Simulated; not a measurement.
# How the conductance of NbN/AlN/NbN changes with thickness, part 2 of 7

Aim: the conductance of NbN/AlN/NbN junctions as the barrier thickens. Both electrodes are NbN rock salt(111); the barrier is AlN wurtzite(0001) (whole bilayers). In the first transport cell, after relaxation, the nearest pair of electrode and barrier is Nb–N at 2.12 Å, along the normal, at the lower face and Nb–N at 2.92 Å, along the normal, at the upper one. All share a net of side 3.125 Å, which strains the lower electrode by +0.0 % and the barrier by -0.2 %, against typed lattice constants near PBE's. The first steps treat the bulk electrodes alone.

PBE DFT, plane waves, PAW files (the session's first sound run).

So far. Step 2 (The strained electrode): Little changed from the start: no atom moved by 0.005 Å and no cell edge by 0.1 %.

**3. Relaxing the interfaces**

System of this step: NbN/AlN/NbN. The cell holds 16 atoms: 8 N, 4 Nb and 4 Al. Cell: a = 3.125 Å, b = 3.125 Å, c = 36.458 Å, α = 90.0°, β = 90.0°, γ = 120.0°. Vacuum lies along c.

Tunnelling depends exponentially on distance, so the interfaces are relaxed first. A short slab in vacuum serves: only the barrier and the layers next to it are taken over, and later cells can add or drop layers in the barrier's middle. The dipole correction removes the field that unlike faces would set up across the vacuum.

File input.yaml:

```yaml
crystal:
  lattice:
    - [3.125, 0.0, 0.0]
    - [-1.5625, 2.7063293868, 0.0]
    - [0.0, 0.0, 36.4582300953]
  atoms:
    - { symbol: "N", position: [0.0, 0.0, 0.2194291928] }
    - { symbol: Nb, position: [0.33333333, 0.66666667, 0.2544298448] }
    - { symbol: "N", position: [0.66666667, 0.33333333, 0.2894304969] }
    - { symbol: Nb, position: [0.0, 0.0, 0.3244311489] }
    - { symbol: "N", position: [0.0, 0.0, 0.3902599068] }
    - { symbol: Al, position: [0.33333333, 0.66666667, 0.4065257096] }
    - { symbol: "N", position: [0.33333333, 0.66666667, 0.4591828002] }
    - { symbol: Al, position: [0.0, 0.0, 0.4754486031] }
    - { symbol: "N", position: [0.0, 0.0, 0.5281056937] }
    - { symbol: Al, position: [0.33333333, 0.66666667, 0.5443714966] }
    - { symbol: "N", position: [0.33333333, 0.66666667, 0.5970285872] }
    - { symbol: Al, position: [0.0, 0.0, 0.6132943901] }
    - { symbol: Nb, position: [0.33333333, 0.66666667, 0.6755688511] }
    - { symbol: "N", position: [0.66666667, 0.33333333, 0.7105695031] }
    - { symbol: Nb, position: [0.0, 0.0, 0.7455701552] }
    - { symbol: "N", position: [0.33333333, 0.66666667, 0.7805708072] }
kpoints:
  mp_grid: { grid: [8, 8, 1] }
scf:
  occupations: { method: fermi_dirac, width: 0.1 }
  max_iter: 150
hamiltonian:
  xc: pbe
efield:
  axis: 3
  dipole_correction: true
relax:
  f_tol: 0.04
  max_steps: 60
output:
  forces: true
```

On the command line:

```console
dft run input.yaml --threads 4 --pin off --max-ram 12288MiB --backend cpu --events-out ev --progress --plain --runs-dir out
```

Numbers of over 12 decimals in the logs are rounded to 6 here.

The program printed:

```text
[...]
Crystal: 16 atoms, lattice volume = 308.337 Å³
Basis set: ecut = 420 eV, 5989 PW (Γ), exchange–correlation on 48×48×500 points (8 copies of the dense FFT grid, shifted against one another)
Bands: 68, of which v1, the nominal top of the filled ones, is band 52 counted from 1 (51 counted from 0)
Symmetry: 6 space group operations
[...]
k-points: 10 of 64 (time reversal used)
[...]
SCF iter   1: F=—  HF=-23444.752850 eV  |F-HF|=—  |Δ(HF+E_count)|=         —  Δρ=1.23e-2  dr2=2.16e1  ethr=1.77e-3  p=0.029 e·Å  D=1.68e-2 V/Å  ΔV_dip=-0.61 eV  dr2_dipole=1.14e1  V_vac-E_F(+/−)=7.13/7.74 eV  ⟨swp⟩=8.8  Hψ=3642  notcnv=0  defer=1
efield: sawtooth ramp at fractional position 0.9500 (placed from the atoms, in the widest stretch of the axis that holds none; the zero of the levels goes with the place), width 0.1000; the density the first Hamiltonian is built on has a dipole p = 0.029 e·Å; the dipole correction subtracts the counter field D = 1.68e-2 V/Å, which shifts the + side's vacuum level by -0.61 eV against the − side's; the planar-averaged density in the ramp window peaks in size at 5.9e-5 e/Å³
[...]
SCF iter   2: F=—  HF=-23444.731854 eV  |F-HF|=—  |Δ(HF+E_count)|=   2.10e-2  Δρ=1.30e-2  dr2=1.22e1  ethr=1.77e-3  p=-0.005 e·Å  D=-3.08e-3 V/Å  ΔV_dip=0.11 eV  dr2_dipole=4.22e0  V_vac-E_F(+/−)=7.78/7.67 eV  ⟨swp⟩=2.9  Hψ=1072  notcnv=0  defer=14
[...]
SCF iter   8: F=-23444.531877 eV  HF=-23444.531879 eV  |F-HF|=1.96e-6  |Δ(HF+E_count)|=   3.88e-6  Δρ=1.92e-5  dr2=2.55e-6  ethr=3.85e-8  p=0.015 e·Å  D=8.51e-3 V/Å  ΔV_dip=-0.31 eV  dr2_dipole=1.19e-7  V_vac-E_F(+/−)=7.29/7.60 eV  ⟨swp⟩=5.0  Hψ=2349  notcnv=0
SCF 1 converged in 8 iterations: F = -23444.531877 eV  dr2 = 2.55e-6
[...]
relax step   1: F+E_penalty+E_count = -23444.53187740 eV  Δ(F+E_penalty+E_count) = +0.000e0 eV  max|allowed force component| = 4.606e0 eV/Å  Δτ_max = 0.0000 Å  (8 SCF iters, dr2 threshold 4.00e-5 eV, accepted)
[...]
SCF iter   1: F=—  HF=-23446.788140 eV  |F-HF|=—  |Δ(HF+E_count)|=         —  Δρ=1.86e-2  dr2=1.76e0  ethr=1.70e-3  p=0.015 e·Å  D=8.51e-3 V/Å  ΔV_dip=-0.31 eV  dr2_dipole=3.69e-1  V_vac-E_F(+/−)=7.19/7.50 eV  ⟨swp⟩=1.4  Hψ=2654  notcnv=0  defer=12
efield: sawtooth ramp at fractional position 0.9500 (handed on by an earlier solve), width 0.1000; the density the first Hamiltonian is built on has a dipole p = 0.015 e·Å; the dipole correction subtracts the counter field D = 8.51e-3 V/Å, which shifts the + side's vacuum level by -0.31 eV against the − side's; the planar-averaged density in the ramp window peaks in size at 4.4e-7 e/Å³
[...]
SCF iter   2: F=—  HF=-23446.716008 eV  |F-HF|=—  |Δ(HF+E_count)|=   7.21e-2  Δρ=1.80e-2  dr2=1.80e0  ethr=1.70e-3  p=0.010 e·Å  D=5.91e-3 V/Å  ΔV_dip=-0.22 eV  dr2_dipole=3.24e-1  V_vac-E_F(+/−)=5.18/5.39 eV  ⟨swp⟩=3.7  Hψ=1531  notcnv=0  defer=12
[...]
SCF iter   7: F=-23446.438038 eV  HF=-23446.438088 eV  |F-HF|=5.00e-5  |Δ(HF+E_count)|=   4.82e-5  Δρ=9.53e-5  dr2=5.60e-5  ethr=9.62e-8  p=0.011 e·Å  D=6.67e-3 V/Å  ΔV_dip=-0.24 eV  dr2_dipole=4.39e-6  V_vac-E_F(+/−)=6.01/6.26 eV  ⟨swp⟩=3.5  Hψ=2598  notcnv=0
SCF 2 converged in 7 iterations: F = -23446.438038 eV  dr2 = 5.60e-5
relax step   2: F+E_penalty+E_count = -23446.43803811 eV  Δ(F+E_penalty+E_count) = -1.906e0 eV  max|allowed force component| = 1.467e0 eV/Å  Δτ_max = 0.1944 Å  (7 SCF iters, dr2 threshold 1.00e-4 eV, accepted)
[...]
SCF iter   7: F=-23446.703278 eV  HF=-23446.703288 eV  |F-HF|=9.27e-6  |Δ(HF+E_count)|=   2.49e-6  Δρ=5.11e-5  dr2=1.27e-5  ethr=9.62e-8  p=0.011 e·Å  D=6.74e-3 V/Å  ΔV_dip=-0.25 eV  dr2_dipole=2.28e-6  V_vac-E_F(+/−)=5.60/5.85 eV  ⟨swp⟩=3.1  Hψ=2640  notcnv=0
SCF 3 converged in 7 iterations: F = -23446.703278 eV  dr2 = 1.27e-5
[...]
relax step   3: F+E_penalty+E_count = -23446.70327826 eV  Δ(F+E_penalty+E_count) = -2.652e-1 eV  max|allowed force component| = 2.223e-1 eV/Å  Δτ_max = 0.1945 Å  (7 SCF iters, dr2 threshold 1.00e-4 eV, accepted)
[...]
relax step   4: F+E_penalty+E_count = -23446.73591472 eV  Δ(F+E_penalty+E_count) = -3.264e-2 eV  max|allowed force component| = 1.909e-1 eV/Å  Δτ_max = 0.1155 Å  (7 SCF iters, dr2 threshold 3.09e-6 eV, accepted)
[...]
relax step   5: F+E_penalty+E_count = -23446.74143217 eV  Δ(F+E_penalty+E_count) = -5.517e-3 eV  max|allowed force component| = 3.753e-2 eV/Å  Δτ_max = 0.0324 Å  (8 SCF iters, dr2 threshold 2.28e-6 eV, accepted)
[...]
SCF iter   3: F=-23446.741432 eV  HF=-23446.741432 eV  |F-HF|=3.19e-9  |Δ(HF+E_count)|=   2.87e-8  Δρ=2.64e-6  dr2=2.46e-8  ethr=9.62e-11  p=0.013 e·Å  D=7.64e-3 V/Å  ΔV_dip=-0.28 eV  dr2_dipole=3.28e-9  V_vac-E_F(+/−)=5.63/5.91 eV  ⟨swp⟩=5.0  Hψ=2354  notcnv=0
SCF 6 converged in 3 iterations: F = -23446.741432 eV  dr2 = 2.46e-8
relax step   6: F+E_penalty+E_count = -23446.74143240 eV  Δ(F+E_penalty+E_count) = -2.284e-7 eV  max|allowed force component| = 3.735e-2 eV/Å  Δτ_max = 0.0000 Å  (3 SCF iters, accepted)
SCF converged after 3 iterations
Free energy (F): -23446.741432 eV
[...]
Internal energy: -23446.576628 eV  (E = F + TS)
E sigma→0 (E₀):  -23446.659030 eV
Entropy (-TS):   -0.164804 eV (-10.300 meV/atom)
Fermi energy:    5.476378 eV
Dipole field:    D = 0.007575 V/Å  (p = 0.012908 e·Å, saw-weighted, corrected)
Work function:   Φ+ = 5.6308 eV   Φ− = 5.9070 eV
Levels:          The Fermi level and band energies are counted from a zero that moves with the ramp; work functions are not
[...]
--- Forces (eV/Å), atoms counted from 1 ---
  atom   1  N      0.00000000     0.00000000     0.00684372
  atom   2  Nb     0.00000000     0.00000000    -0.00457142
  atom   3  N      0.00000000    -0.00000000    -0.01067778
  atom   4  Nb     0.00000000     0.00000000     0.01032379
  atom   5  N      0.00000000    -0.00000000     0.03735661
  atom   6  Al     0.00000000     0.00000000    -0.03065150
  atom   7  N     -0.00000000    -0.00000000     0.00796734
  atom   8  Al     0.00000000    -0.00000000    -0.01733535
  atom   9  N     -0.00000000     0.00000000     0.00384432
  atom  10  Al     0.00000000     0.00000000    -0.01872421
  atom  11  N      0.00000000    -0.00000000     0.01812213
  atom  12  Al     0.00000000    -0.00000000     0.01352051
  atom  13  Nb     0.00000000    -0.00000000    -0.01234796
  atom  14  N      0.00000000     0.00000000    -0.01130299
  atom  15  Nb     0.00000000    -0.00000000     0.00596072
  atom  16  N     -0.00000000    -0.00000000     0.00173297
  max |Σ_I F_I| component: 6.09e-5 eV/Å
--- Relaxed structure (6 steps of the walk, 6 accepted, 0 SCFs on fresh bases) ---
  F+E_penalty+E_count = -23446.74143240 eV   max|allowed force component| = 3.735e-2 eV/Å
  atoms:
    - { symbol: N, position: [2.2794091390532624e-17, -3.7386006179089195e-18, 0.233678] }
    - { symbol: Nb, position: [0.333333, 0.666667, 0.258637] }
    - { symbol: N, position: [0.666667, 0.333333, 0.295676] }
    - { symbol: Nb, position: [1.4309962371127836e-17, -7.539647166958605e-18, 0.331055] }
    - { symbol: N, position: [5.779610603526776e-18, -1.1361402361184029e-17, 0.389218] }
    - { symbol: Al, position: [0.333333, 0.666667, 0.403921] }
    - { symbol: N, position: [0.333333, 0.666667, 0.457019] }
    - { symbol: Al, position: [3.832881084812253e-18, -1.2233573152329576e-17, 0.472657] }
    - { symbol: N, position: [4.2197000218059034e-18, -1.2060271121891028e-17, 0.525662] }
    - { symbol: Al, position: [0.333333, 0.666667, 0.541342] }
    - { symbol: N, position: [0.333333, 0.666667, 0.594288] }
    - { symbol: Al, position: [4.26099716207652e-18, -1.2041769240065337e-17, 0.610888] }
    - { symbol: Nb, position: [0.333333, 0.666667, 0.674476] }
    - { symbol: N, position: [0.666667, 0.333333, 0.708821] }
    - { symbol: Nb, position: [7.488464700283551e-18, -1.059580415394061e-17, 0.746064] }
    - { symbol: N, position: [0.333333, 0.666667, 0.770815] }
```

Elapsed: 25 s, on 4 threads of Arm Neoverse V1, shared host; peak memory 0.8 GiB; 97 s of CPU time.

The steps of the relaxation:

| step | energy less that of the first step (eV) | largest force component (eV/Å) |
| --- | --- | --- |
| 1 | 0.0000 | 4.6058 |
| 2 | -1.9062 | 1.4669 |
| 3 | -2.1714 | 0.2223 |
| 4 | -2.2040 | 0.1909 |
| 5 | -2.2096 | 0.0375 |
| 6 | -2.2096 | 0.0374 |

The run keeps the 6 symmetry operations that it works with, so distortions that break them were not tested.

The atoms that moved most (Å):

| atom | dx | dy | dz | length |
| --- | --- | --- | --- | --- |
| N1 | 0.000 | 0.000 | 0.519 | 0.519 |
| N16 | 0.000 | 0.000 | -0.356 | 0.356 |
| Nb4 | 0.000 | 0.000 | 0.242 | 0.242 |
| N3 | 0.000 | 0.000 | 0.228 | 0.228 |
| Nb2 | 0.000 | 0.000 | 0.153 | 0.153 |
| Al10 | 0.000 | 0.000 | -0.110 | 0.110 |
| Al8 | 0.000 | 0.000 | -0.102 | 0.102 |
| N11 | 0.000 | 0.000 | -0.100 | 0.100 |

This step gave:

```yaml
free_energy: -23446.7414 eV
fermi_energy: 5.476 eV
work_function_upper_face: 5.631 eV
work_function_lower_face: 5.907 eV
dipole_moment: 0.01291 e·Å
dipole_field: 0.007575 V/Å
```

The largest force component on a free atom ends at 0.037 eV/Å. The work functions of the outer faces are 5.91 and 5.63 eV.

[end of part 2 of 7]

[Logs are printed without paths, hosts, clocks, repeated set-up lines and the standing remarks that a program may print on its own settings, such as how far it seeks lower states.]

[Hosts, paths, dates, database ids (printed as entryN), source tags and the programs' standing remarks are cut or masked in the printed files.]
